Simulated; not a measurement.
# Stretching the linear Ge chain

Aim: how do moment and conductance of the linear Ge chain follow its length?

Main program and level: unnamed code; DFT PBEsol, plane waves, PAW; relaxation of a chain's period, in the first sound run; inputs show where later runs differ.

**1. Starting point**

The cell holds 1 atom: 1 Ge. Its edges and angles: a = 7.500 Å, b = 7.500 Å, c = 2.232 Å, α = 90.0°, β = 90.0°, γ = 90.0°. Vacuum lies along a and b. The structure's axis is c.

**2. Relaxation of atoms and period**

Band widths follow the bond lengths, so the chain is relaxed first. The atoms and the third cell vector are free; the box across stays fixed as vacuum. Moments are seeded so that a magnetic state can form if it lies lower. A Fermi-Dirac smearing is set since the result may be a metal. The pressure printed is a third of the stress's trace over the whole box, vacuum included; only the stress along the axis is relaxed.

input.yaml reads:

```yaml
crystal:
  lattice:
    - [7.5, 0.0, 0.0]
    - [0.0, 7.5, 0.0]
    - [0.0, 0.0, 2.232]
  atoms:
    - { symbol: Ge, position: [0.5, 0.5, 0.0], spin: 0.3 }
magnetization:
  spin_polarized: true
kpoints:
  mp_grid: { grid: [1, 1, 36] }
scf:
  occupations: { method: fermi_dirac, width: 0.05 }
hamiltonian:
  xc: pbesol
relax:
  cell: { fix: [a, b, alpha, beta, gamma] }
  max_steps: 60
```

Command:

```console
$ dft run input.yaml --threads 4 --pin off --max-ram 8192MiB --backend cpu --events-out ev --progress --plain --runs-dir out
```

Numbers of over 12 decimals in the logs are rounded to 6 here.

The log of the run:

```text
Engine: dft, aarch64-unknown-linux-gnu
Pseudopotentials: kind: paw
Pseudopotential: Ge, paw, valence charge 14, recommended cutoff 420 eV (normal), Ge.paw
Functional definition: PBEsol
  exchange = pbesol_x
  correlation = pbesol_c
Crystal: 1 atoms, lattice volume = 125.550 Å³
Basis set: ecut = 420 eV, 2463 PW (Γ), exchange–correlation on 108×108×30 points (8 copies of the dense FFT grid, shifted against one another)
Bands: 12, of which v1, the nominal top of the filled ones, is band 7 counted from 1 (6 counted from 0)
Symmetry: 16 space group operations
Space group: P4/mmm (ITA 123), of the structure as read, at distance tolerance 5.0e-5 Å
Magnetic group: BNS 123.339 (UNI 999), of the structure as read, at distance tolerance 5.0e-5 Å
k-points: 19 of 36
Non-local potential: Ge, projectors of the file, l = 0: 2, l = 1: 2, l = 2: 3, l = 3: 1
PAW form: soft (Blöchl's): semilocal exchange-correlation on the pseudo side does not see the compensation charge
PAW frozen core: Ge, regenerated for the run's functional, and the local potential with it (the file was generated under x = pbe(κ = 0.804, μ = 0.219515), c = pbe(β = 0.066725))
PAW one-centre angular grid: Ge, 590 points (default); XC on 64 Gauss nodes
Initial density: superposition of atomic densities (neutral atoms: chi_scale 0, normalization atom)
Starting moments: Σ|m| = 0.3 μB on 1 of 1 site
Initial wavefunctions: pseudopotential atomic-orbital guess
Functional: x = pbesol(κ = 0.804, μ = 0.123457), c = pbesol(β = 0.046)
iter 1 solved again at ethr=1.76e-3 eV; its pass at ethr=3.10e-3 eV (dr2=2.47e-1 eV) is discarded
SCF iter   1: F=—  HF=-4251.783298 eV  |F-HF|=—  |Δ(HF+E_count)|=         —  Δρ=1.36e-2 (↑1.36e-2 ↓1.35e-2)  dr2=2.51e-1  dr2_m=1.74e-1  M=0.037 μB ∫|m|=0.037 μB  β_m=0.30  ethr=1.76e-3  ⟨swp⟩=1.0  Hψ=3553  notcnv=0
preconditioner: auto → Resta (q_TF=auto, 1.893 Å⁻¹)  ε∞=1.4  [insulator: Δε(μ)=0.274 eV  Ē_g=10.675 eV  σ=0.050 eV  W_gap=0.63  n_scr=20 (ndim 8)  ℏωp=6.6 eV  f_vac=0.652  D(μ)=0.83/eV (n_scr^D=4)  ε∞_Penn≈1.4  vacuum switching on, ρ_ref=8.3e-3 e/Å³]
spin=Collinear: Resta preconditioning applied to the charge; magnetization (m = ρ↑ − ρ↓) channel mixes plain (no charge-response kernel on spin).
SCF iter   2: F=—  HF=-4251.731128 eV  |F-HF|=—  |Δ(HF+E_count)|=   5.22e-2  Δρ=9.42e-3 (↑9.41e-3 ↓9.42e-3)  dr2=9.70e-2  dr2_m=8.71e-2  M=0.035 μB ∫|m|=0.035 μB  β_m=0.30  ethr=1.76e-3  ⟨swp⟩=2.0  Hψ=590  notcnv=0
SCF iter   3: F=—  HF=-4251.702771 eV  |F-HF|=—  |Δ(HF+E_count)|=   2.84e-2  Δρ=6.40e-3 (↑5.99e-3 ↓6.40e-3)  dr2=2.26e-3  dr2_m=4.35e-2  M=0.027 μB ∫|m|=0.027 μB  β_m=0.30  ethr=6.93e-4  ⟨swp⟩=2.6  Hψ=773  notcnv=0
SCF iter   4: F=—  HF=-4251.704848 eV  |F-HF|=—  |Δ(HF+E_count)|=   2.08e-3  Δρ=4.50e-3 (↑4.21e-3 ↓4.50e-3)  dr2=6.25e-4  dr2_m=2.16e-2  M=0.022 μB ∫|m|=0.022 μB  β_m=0.30  ethr=1.61e-5  ⟨swp⟩=2.1  Hψ=708  notcnv=0  defer=2
SCF iter   5: F=—  HF=-4251.705985 eV  |F-HF|=—  |Δ(HF+E_count)|=   1.14e-3  Δρ=3.12e-3 (↑2.99e-3 ↓3.12e-3)  dr2=2.36e-5  dr2_m=1.07e-2  M=0.017 μB ∫|m|=0.018 μB  β_m=0.30  ethr=4.47e-6  ⟨swp⟩=2.7  Hψ=759  notcnv=0  defer=2
SCF iter   6: F=—  HF=-4251.706512 eV  |F-HF|=—  |Δ(HF+E_count)|=   5.27e-4  Δρ=2.17e-3 (↑2.17e-3 ↓2.14e-3)  dr2=1.52e-6  dr2_m=5.35e-3  M=0.014 μB ∫|m|=0.014 μB  β_m=0.30  ethr=1.69e-7  ⟨swp⟩=2.0  Hψ=748  notcnv=0  defer=2
SCF iter   7: F=—  HF=-4251.706794 eV  |F-HF|=—  |Δ(HF+E_count)|=   2.82e-4  Δρ=1.53e-3 (↑1.53e-3 ↓1.52e-3)  dr2=4.59e-7  dr2_m=2.67e-3  M=0.011 μB ∫|m|=0.012 μB  β_m=0.30  ethr=1.08e-8  ⟨swp⟩=1.9  Hψ=626  notcnv=0  defer=2
Mixer restart at iter 7: flushing history
spin-set hold released at iteration 7 (site moments contracting): the magnetisation degrees of freedom join the quasi-Newton model from the next iteration; the mixer history was flushed
SCF iter   8: F=—  HF=-4251.706947 eV  |F-HF|=—  |Δ(HF+E_count)|=   1.53e-4  Δρ=1.07e-3 (↑1.07e-3 ↓1.07e-3)  dr2=2.61e-7  dr2_m=1.33e-3  M=0.009 μB ∫|m|=0.010 μB  β_m=0.65  ethr=3.28e-9  ⟨swp⟩=2.2  Hψ=725  notcnv=0  defer=2
SCF iter   9: F=—  HF=-4251.707140 eV  |F-HF|=—  |Δ(HF+E_count)|=   1.93e-4  Δρ=5.46e-5 (↑5.31e-5 ↓5.46e-5)  dr2=7.81e-8  dr2_m=3.32e-6  M=0.002 μB ∫|m|=0.003 μB  β_m=0.82  ethr=1.87e-9  ⟨swp⟩=3.0  Hψ=797  notcnv=0  defer=2
SCF iter  10: F=—  HF=-4251.707145 eV  |F-HF|=—  |Δ(HF+E_count)|=   5.01e-6  Δρ=2.67e-5 (↑2.67e-5 ↓2.51e-5)  dr2=6.32e-8  dr2_m=7.54e-7  M=0.001 μB ∫|m|=0.001 μB  β_m=0.91  ethr=5.58e-10  ⟨swp⟩=4.6  Hψ=1399  notcnv=0
SCF iter  11: F=—  HF=-4251.707146 eV  |F-HF|=—  |Δ(HF+E_count)|=   1.71e-6  Δρ=1.09e-5 (↑9.22e-6 ↓1.09e-5)  dr2=2.26e-7  dr2_m=4.68e-8  M=0.000 μB ∫|m|=0.000 μB  β_m=0.73  ethr=4.51e-10  ⟨swp⟩=4.5  Hψ=1441  notcnv=0
SCF iter  12: F=—  HF=-4251.707146 eV  |F-HF|=—  |Δ(HF+E_count)|=   2.34e-7  Δρ=1.88e-6 (↑1.88e-6 ↓1.86e-6)  dr2=1.32e-10  dr2_m=3.98e-9  M=0.000 μB ∫|m|=0.000 μB  β_m=0.86  ethr=4.51e-10  ⟨swp⟩=2.3  Hψ=1616  notcnv=0
SCF iter  13: F=-4251.707146 eV  HF=-4251.707146 eV  |F-HF|=0.00e0  |Δ(HF+E_count)|=   9.30e-9  Δρ=6.43e-8 (↑1.56e-8 ↓6.43e-8)  dr2=8.82e-12  dr2_m=1.04e-12  M=-0.000 μB ∫|m|=0.000 μB  ethr=1.00e-12  ⟨swp⟩=3.1  Hψ=1056  notcnv=0
WARN: the starting moments were not kept: the SCF closed with an absolute magnetisation of 7.5e-7 μB, where they sum to 0.3 μB in size (1 site). That is at most 0.1 of that sum. Measured as dr2_m measures the in/out step, that magnetisation stands 1.2e-13 eV from none, at or under the dr2_threshold of 1.0e-7 eV: it is no larger than a step whose dr2_m would equal this threshold. The system may hold no moment; this SC [...]
SCF 1 converged in 13 iterations: F = -4251.707146 eV  dr2 = 8.82e-12
  greatest PAW one-centre occupation: 0.998 electrons in one spin orbital (limit 2), on the Ge atom at site 0 (counted from 0), in its partial waves of l = 2
relax step   1: F+E_penalty+E_count = -4251.70714627 eV  Δ(F+E_penalty+E_count) = +0.000e0 eV  max|allowed force component| = 0.000e0 eV/Å  Δτ_max = 0.0000 Å  P = +1.064 GPa  Ω = 125.550 Å³  fix = [a, b, alpha, beta, gamma]  reactions: a +0.163, b +0.163 GPa  (13 SCF iters, dr2 threshold 1.00e-7 eV, accepted)
Crystal: 1 atoms, lattice volume = 128.210 Å³
Basis set: ecut = 420 eV, 2511 PW (Γ), exchange–correlation on 108×108×30 points (8 copies of the dense FFT grid, shifted against one another)
Initial density: handed on by an earlier stage of this run
Starting moments: Σ|m| = 0.3 μB on 1 of 1 site; this step starts from the density that it was given
Initial wavefunctions: those handed on with the density
[...]
Basis set: ecut = 420 eV, 2527 PW (Γ), exchange–correlation on 108×108×32 points (8 copies of the dense FFT grid, shifted against one another)
Initial wavefunctions: pseudopotential atomic-orbital guess (no wavefunctions were taken with the density)
iter 1 solved again at ethr=9.84e-7 eV; its pass at ethr=3.10e-3 eV (dr2=1.38e-4 eV) is discarded
SCF iter   1: F=—  HF=-4251.748007 eV  |F-HF|=—  |Δ(HF+E_count)|=         —  Δρ=2.99e-4 (↑2.99e-4 ↓2.99e-4)  dr2=1.85e-5  dr2_m=3.18e-12  M=0.000 μB ∫|m|=0.000 μB  β_m=0.30  ethr=9.84e-7  ⟨swp⟩=2.8  Hψ=3854  notcnv=0
preconditioner: auto → Resta (q_TF=auto, 1.879 Å⁻¹)  ε∞=1.4  [insulator: Δε(μ)=0.326 eV  Ē_g=9.844 eV  σ=0.050 eV  W_gap=0.74  n_scr=20 (ndim 8)  ℏωp=6.5 eV  f_vac=0.680  D(μ)=0.87/eV (n_scr^D=4)  ε∞_Penn≈1.4  vacuum switching on, ρ_ref=7.0e-3 e/Å³]
spin=Collinear: Resta preconditioning applied to the charge; magnetization (m = ρ↑ − ρ↓) channel mixes plain (no charge-response kernel on spin).
SCF iter   2: F=—  HF=-4251.753806 eV  |F-HF|=—  |Δ(HF+E_count)|=   5.80e-3  Δρ=2.09e-4 (↑2.09e-4 ↓2.09e-4)  dr2=5.59e-6  dr2_m=2.13e-12  M=0.000 μB ∫|m|=0.000 μB  β_m=0.46  ethr=1.32e-7  ⟨swp⟩=2.1  Hψ=718  notcnv=0
SCF iter   3: F=—  HF=-4251.762544 eV  |F-HF|=—  |Δ(HF+E_count)|=   8.74e-3  Δρ=7.34e-5 (↑7.34e-5 ↓7.34e-5)  dr2=1.61e-6  dr2_m=7.76e-13  M=0.000 μB ∫|m|=0.000 μB  β_m=0.73  ethr=3.99e-8  ⟨swp⟩=2.5  Hψ=756  notcnv=0
SCF iter   4: F=—  HF=-4251.764899 eV  |F-HF|=—  |Δ(HF+E_count)|=   2.35e-3  Δρ=1.63e-5 (↑1.63e-5 ↓1.63e-5)  dr2=1.97e-7  dr2_m=2.04e-13  M=0.000 μB ∫|m|=0.000 μB  β_m=0.70  ethr=1.15e-8  ⟨swp⟩=3.2  Hψ=948  notcnv=0
SCF iter   5: F=—  HF=-4251.764996 eV  |F-HF|=—  |Δ(HF+E_count)|=   9.70e-5  Δρ=2.74e-6 (↑2.74e-6 ↓2.74e-6)  dr2=7.15e-9  dr2_m=6.15e-14  M=0.000 μB ∫|m|=0.000 μB  β_m=0.64  ethr=1.40e-9  ⟨swp⟩=2.1  Hψ=733  notcnv=0
SCF iter   6: F=—  HF=-4251.764998 eV  |F-HF|=—  |Δ(HF+E_count)|=   1.57e-6  Δρ=5.16e-7 (↑5.16e-7 ↓5.16e-7)  dr2=1.42e-9  dr2_m=2.31e-14  M=0.000 μB ∫|m|=0.000 μB  β_m=0.82  ethr=5.11e-11  ⟨swp⟩=2.1  Hψ=736  notcnv=0
SCF iter   7: F=—  HF=-4251.764998 eV  |F-HF|=—  |Δ(HF+E_count)|=   4.69e-8  Δρ=4.81e-8 (↑4.68e-8 ↓4.81e-8)  dr2=1.76e-11  dr2_m=3.29e-15  M=0.000 μB ∫|m|=0.000 μB  β_m=0.86  ethr=1.02e-11  ⟨swp⟩=2.0  Hψ=540  notcnv=0
SCF iter   8: F=—  HF=-4251.765241 eV  |F-HF|=—  |Δ(HF+E_count)|=   2.44e-4  Δρ=8.59e-7 (↑8.59e-7 ↓8.58e-7)  dr2=8.58e-9  dr2_m=6.18e-16  M=0.000 μB ∫|m|=0.000 μB  β_m=0.86  ethr=1.00e-12  ⟨swp⟩=8.9  Hψ=2191  notcnv=0
SCF iter   9: F=—  HF=-4251.765241 eV  |F-HF|=—  |Δ(HF+E_count)|=  1.39e-10  Δρ=8.58e-7 (↑8.58e-7 ↓8.57e-7)  dr2=8.56e-9  dr2_m=6.02e-16  M=0.000 μB ∫|m|=0.000 μB  β_m=0.65  ethr=1.00e-12  ⟨swp⟩=2.0  Hψ=570  notcnv=0
SCF iter  10: F=—  HF=-4251.765241 eV  |F-HF|=—  |Δ(HF+E_count)|=   1.19e-8  Δρ=7.45e-7 (↑7.45e-7 ↓7.45e-7)  dr2=6.56e-9  dr2_m=3.70e-16  M=0.000 μB ∫|m|=0.000 μB  β_m=0.46  ethr=1.00e-12  ⟨swp⟩=2.0  Hψ=538  notcnv=0
SCF iter  11: F=—  HF=-4251.765241 eV  |F-HF|=—  |Δ(HF+E_count)|=   1.53e-8  Δρ=5.61e-7 (↑5.61e-7 ↓5.61e-7)  dr2=3.78e-9  dr2_m=5.15e-16  M=0.000 μB ∫|m|=0.000 μB  β_m=0.40  ethr=1.00e-12  ⟨swp⟩=2.0  Hψ=540  notcnv=0
SCF iter  12: F=—  HF=-4251.765241 eV  |F-HF|=—  |Δ(HF+E_count)|=   6.47e-9  Δρ=4.25e-7 (↑4.25e-7 ↓4.24e-7)  dr2=2.17e-9  dr2_m=8.47e-16  M=0.000 μB ∫|m|=0.000 μB  β_m=0.70  ethr=1.00e-12  ⟨swp⟩=2.0  Hψ=538  notcnv=0
SCF iter  13: F=—  HF=-4251.765241 eV  |F-HF|=—  |Δ(HF+E_count)|=   1.10e-8  Δρ=6.16e-7 (↑6.16e-7 ↓6.15e-7)  dr2=4.44e-9  dr2_m=8.28e-16  M=0.000 μB ∫|m|=0.000 μB  β_m=0.74  ethr=1.00e-12  ⟨swp⟩=2.0  Hψ=540  notcnv=0
SCF iter  14: F=—  HF=-4251.765241 eV  |F-HF|=—  |Δ(HF+E_count)|=   6.61e-9  Δρ=5.30e-7 (↑5.30e-7 ↓5.29e-7)  dr2=3.35e-9  dr2_m=2.40e-16  M=0.000 μB ∫|m|=0.000 μB  β_m=0.76  ethr=1.00e-12  ⟨swp⟩=2.0  Hψ=538  notcnv=0
SCF iter  15: F=—  HF=-4251.765241 eV  |F-HF|=—  |Δ(HF+E_count)|=   1.11e-8  Δρ=3.22e-7 (↑3.22e-7 ↓3.22e-7)  dr2=1.24e-9  dr2_m=5.01e-17  M=0.000 μB ∫|m|=0.000 μB  β_m=0.88  ethr=1.00e-12  ⟨swp⟩=2.2  Hψ=582  notcnv=0
SCF iter  16: F=-4251.765241 eV  HF=-4251.765241 eV  |F-HF|=2.73e-12  |Δ(HF+E_count)|=   6.47e-9  Δρ=6.08e-9 (↑6.08e-9 ↓6.05e-9)  dr2=7.70e-14  dr2_m=1.32e-17  M=-0.000 μB ∫|m|=0.000 μB  ethr=1.00e-12  ⟨swp⟩=3.6  Hψ=2032  notcnv=0
the starting moments were not kept: the SCF closed with an absolute magnetisation of 9.7e-9 μB, where they sum to 0.3 μB in size (1 site). That is at most 0.1 of that sum. Measured as dr2_m measures the in/out step, that magnetisation stands 8.8e-18 eV from none, at or under the dr2_threshold of 1.0e-11 eV: it is no larger than a step whose dr2_m would equal this threshold.
SCF 6 converged in 16 iterations: F = -4251.765241 eV  dr2 = 7.70e-14
relax step   6: F+E_penalty+E_count = -4251.76524146 eV  Δ(F+E_penalty+E_count) = -2.045e-4 eV  max|allowed force component| = 0.000e0 eV/Å  Δτ_max = 0.0000 Å  P = +0.119 GPa  Ω = 131.165 Å³  fix = [a, b, alpha, beta, gamma]  reactions: a +0.166, b +0.166 GPa  stress off target by 2.56e-2 GPa on what of the cell is left free  SCF on the basis re-selected at this cell (its energy is not comparable with the rows above)  (16 SCF iters)
basis re-selected at this cell: Δ(F+E_penalty+E_count) = -2.045e-4 eV, ΔP = +0.002 GPa vs the last step (what re-selecting the basis moved, of the pressure what is left beyond the Pulay correction that the steps carried, after the strain that the cell walked since its last selection, with what the two solves' SCF thresholds leave and, on support functions, any second-order correction that the steps lacked; it is no measure of the basis error at this ecutwfc). The dense FFT grid was sized anew with the basis: this SCF ran on 54×54×16 points, the steps before it on 54×54×15, so part of this shift can come from that change (see relax.cell in the input reference). [rest of the remark cut]
SCF converged after 16 iterations
Magnetization: -0.0000 μB (7.0000 up, 7.0000 down)
Absolute magnetization: 0.0000 μB (∫|ρ↑−ρ↓|, with the PAW one-centre terms)
Spin contamination: 0.0000 ħ² per cell (⟨S²⟩ above its minimum at these occupations)
Per-site moments (μB) at R_I (Å): [(-2.0583910910765872e-9, 0.961878)]
Free energy (F): -4251.765241 eV
Harris-Foulkes:  -4251.765241 eV  (|F-HF|=2.73e-12)
Internal energy: -4251.758529 eV  (E = F + TS)
E sigma→0 (E₀):  -4251.761885 eV
Entropy (-TS):   -0.006713 eV (-6.713 meV/atom)
Fermi energy:    -2.692200 eV
--- Per-component energies (eV) ---
  E_band       = -298.333569
  E_kinetic    = 109.445219
  E_local      = -4380.080535  (includes V_loc(G=0)·N_el)
  E_nonlocal   = 417.260298
  E_hartree    = 1962.397889
  E_xc         = -73.268876
  E_vxc        = -62.284978  (∫ρ·V_xc dr)
  E_paw        = -1975.902429  (= ΣΔE_a)
  E_vpaw       = -307.469657  (= ΣTr[D̂ρ^β])
  E_aug_tail   = 0.000290  (compensation charges beyond the density's cutoff)
  E_ewald      = -312.528322
  E_core_change = 0.917936  (= ΣΔE_core)
  E_smearing   = -0.006713  (= −TS)
  E_closure    = 0.000000  (closes the sum)
  Σ components = -4251.765241   (vs F -4251.765241, Δ=0.00e0)
--- Forces (eV/Å), atoms counted from 1 ---
  atom   1  Ge     0.00000000     0.00000000     0.00000000
  max |Σ_I F_I| component: 1.01e-28 eV/Å
--- Stress (GPa, compression-positive) ---
        0.165766       0.000000       0.000000
        0.000000       0.165766       0.000000
        0.000000       0.000000       0.025583
  P = ⅓ Tr σ = 0.1190 GPa (1.190 kbar)
--- Relaxed structure (5 steps of the walk, 5 accepted, 1 SCFs on fresh bases) ---
  F+E_penalty+E_count = -4251.76524146 eV   max|allowed force component| = 0.000e0 eV/Å   (the final SCF, on the basis selected at the relaxed cell)
  cell:  # Å, volume = 131.1652 Å³
    - [7.5, 0.0, 0.0]
    - [0.0, 7.5, 0.0]
    - [0.0, 0.0, 2.331825]
  atoms:
    - { symbol: Ge, position: [0.5, 0.5, 0.0] }
```

Elapsed: 6.6 s, on 4 threads of Arm Neoverse V2, shared host; peak memory 0.39 GiB.

The steps of the relaxation:

| step | energy less that of the first step (eV) | largest force component (eV/Å) | pressure (GPa) | volume (Å³) |
| --- | --- | --- | --- | --- |
| 1 | 0.0000 | 0.0000 | 1.06 | 125.55 |
| 2 | -0.0403 | 0.0000 | 0.75 | 128.21 |
| 3 | -0.0479 | 0.0000 | -0.29 | 133.63 |
| 4 | -0.0577 | 0.0000 | 0.04 | 131.54 |
| 5 | -0.0579 | 0.0000 | 0.12 | 131.17 |
| 6* | -0.0581 | 0.0000 | 0.12 | 131.17 |

Relaxation steps marked * repeat the geometry before them on a plane-wave basis chosen anew for their cell, so energy and pressure can jump there.

| cell as run | before | after | change |
| --- | --- | --- | --- |
| c (Å) | 2.232 | 2.332 | +4.5 % |

Final coordinates:

```xyz
1
Lattice="7.5000 0.0000 0.0000 0.0000 7.5000 0.0000 0.0000 0.0000 2.3318" Properties=species:S:1:pos:R:3
Ge    3.7500    3.7500    0.0000
```

Numbers from this step:

* energy at zero smearing: -4251.7619 eV
* cell length along the wire: 2.332 Å

The cell's length comes to 2.332 Å with no moment.

**3. At a set period, period over the relaxed period 0.88, k-mesh 1×1×39**

This step: DFT PBEsol, plane waves, PAW; channels and complex bands of a perfect chain.

The period is set to 0.88 times the relaxed one: shorter bonds widen the bands.

The cell differs from the one that the last finished run ended in (c 2.332 → 2.052 Å).

input.yaml, the sections that differ from step 2:

```yaml
crystal:
  lattice:
    - [7.5, 0.0, 0.0]
    - [0.0, 7.5, 0.0]
    - [0.0, 0.0, 2.0520059416]
  atoms:
    - { symbol: Ge, position: [0.5, 0.5, 0.0], spin: 0.3 }
kpoints:
  mp_grid: { grid: [1, 1, 39] }
output:
  transmission:
    e_range: [-2, 2]
    de: 0.035
    kmesh: [1, 1]
    reduced_basis: true
    leads: [[0, 0]]
  stress: true
# magnetization, scf, hamiltonian: as in step 2
# relax: removed
```

The log of the run:

```text
[...]
Crystal: 1 atoms, lattice volume = 115.425 Å³
Basis set: ecut = 420 eV, 2247 PW (Γ)
Bands: 12, of which v1, the nominal top of the filled ones, is band 7 counted from 1 (6 counted from 0)
Symmetry: 16 space group operations
[...]
k-points: 20 of 39
[...]
Starting moments: Σ|m| = 0.3 μB on 1 of 1 site
[...]
SCF iter  13: F=-4251.301162 eV  HF=-4251.301162 eV  |F-HF|=9.09e-13  |Δ(HF+E_count)|=   1.76e-8  Δρ=8.34e-8 (↑8.34e-8 ↓4.82e-8)  dr2=8.85e-12  dr2_m=3.78e-12  M=0.000 μB ∫|m|=0.000 μB  ethr=1.48e-12  ⟨swp⟩=3.9  Hψ=1261  notcnv=0
SCF 1 converged in 13 iterations: F = -4251.301162 eV  dr2 = 8.85e-12
[...]
transmission: 6 of 36 steps passed
transmission: 9 of 36 steps passed
[...]
transmission: 36 of 36 steps passed
SCF converged after 13 iterations
Magnetization: 0.0000 μB (7.0000 up, 7.0000 down)
Absolute magnetization: 0.0000 μB (∫|ρ↑−ρ↓|, with the PAW one-centre terms)
[...]
Per-site moments (μB) at R_I (Å): [(5.984291632338476e-7, 0.846452)]
Free energy (F): -4251.301162 eV
[...]
Internal energy: -4251.294424 eV  (E = F + TS)
E sigma→0 (E₀):  -4251.297793 eV
Entropy (-TS):   -0.006738 eV (-6.738 meV/atom)
Fermi energy:    -2.352663 eV
[...]
--- Stress (GPa, compression-positive) ---
        0.157179      -0.000000       0.000000
       -0.000000       0.157179       0.000000
        0.000000       0.000000      11.511496
  P = ⅓ Tr σ = 3.9420 GPa (39.420 kbar)
--- Band table (eV; the first three rows and the last of 40) ---
  k-point 0 ↑: bands = [... 3 lower, -26.6744, -26.6744, -13.6365, -4.3741, -4.3741, 1.0593, 2.6242, 3.7997, ... 1 higher]
  k-point 1 ↑: bands = [... 3 lower, -26.6792, -26.6792, -13.6155, -4.3479, -4.3479, 1.0820, 2.6475, 3.8227, ... 1 higher]
  k-point 2 ↑: bands = [... 3 lower, -26.6936, -26.6936, -13.5525, -4.2694, -4.2694, 1.1499, 2.7173, 3.8917, ... 1 higher]
  k-point 19 ↓: bands = [... 3 lower, -26.8480, -26.4111, -6.3766, -3.0288, 3.5803, 3.5803, 6.7047, 6.7047, ... 1 higher]
--- Transmission ---
  basis      : 497 plane waves across, 3 finite elements along
  points     : 1, standing for a mesh of 1 x 1
  filling    : by the input's occupations and mesh, since the crystals that have channels conduct as metals do. If one of these is a semiconductor, that mesh has misplaced its level
  energies   : 115 from -2.000000 to 1.990000 eV about the Fermi level, 0.035000 eV apart; the leads are filled to 0.000000 eV, and channels, transmission and decay are at -0.005000 eV
  crystal 0  : Ge1, at the sites [0, 0], period 2.0520 Å: whole cells are its period
    offset         : up to 0.0000 Å between an atom of the period and one for which it stands
    filled         : 1.7 meV over the level at which it is neutral
    channels       : 3.000000e0 up, 3.000000e0 down
    conductance    : 4.1323e14 S/m² at 300 K; may be off by some 0.0 % by where its bands' edges are placed, 0.0 % from the distance to neutral
```

The job ended after 13 s (4 threads; peak memory 0.41 GiB; 45 s of CPU time).

Reading the cycles: dr2 is the Hartree energy of the density residual (eV), the measure of convergence; HF is the Harris–Foulkes estimate of the energy, which meets the free energy F at convergence.

This step gave:

| Property | Result |
| --- | --- |
| energy at zero smearing | -4251.2978 eV |
| channels at the energy nearest the Fermi level, spin up | 3 |
| channels at the energy nearest the Fermi level, spin down | 3 |
| conductance of the lead as this run defines it | 3.000 G₀ |
| band gap | 0 eV |

Table of open channels of the lead by energy, zero at the Fermi level:

| energy (eV) | spin up | spin down |
| --- | --- | --- |
| -2.000 | 2 | 2 |
| -1.790 | 2 | 2 |
| -1.615 | 2 | 2 |
| -1.405 | 2 | 2 |
| -1.195 | 2 | 2 |
| -0.985 | 2 | 2 |
| -0.810 | 2 | 2 |
| -0.600 | 3 | 3 |
| -0.390 | 3 | 3 |
| -0.215 | 3 | 3 |
| -0.005 | 3 | 3 |
| 0.205 | 3 | 3 |
| 0.415 | 3 | 3 |
| 0.590 | 3 | 3 |
| 0.800 | 3 | 3 |
| 1.010 | 3 | 3 |
| 1.185 | 3 | 3 |
| 1.395 | 3 | 3 |
| 1.605 | 3 | 3 |
| 1.815 | 3 | 3 |

At the computed energy nearest the Fermi level there are 3 spin-up and 3 spin-down channels, and the thermal average gives 3.00 G₀.

[end of part 1 of 2]

[Logs are printed without paths, hosts, clocks, repeated set-up lines and the standing remarks that a program may print on its own settings, such as how far it seeks lower states.]

[Hosts, paths, dates, database ids (printed as entryN), source tags and the programs' standing remarks are cut or masked in the printed files.]
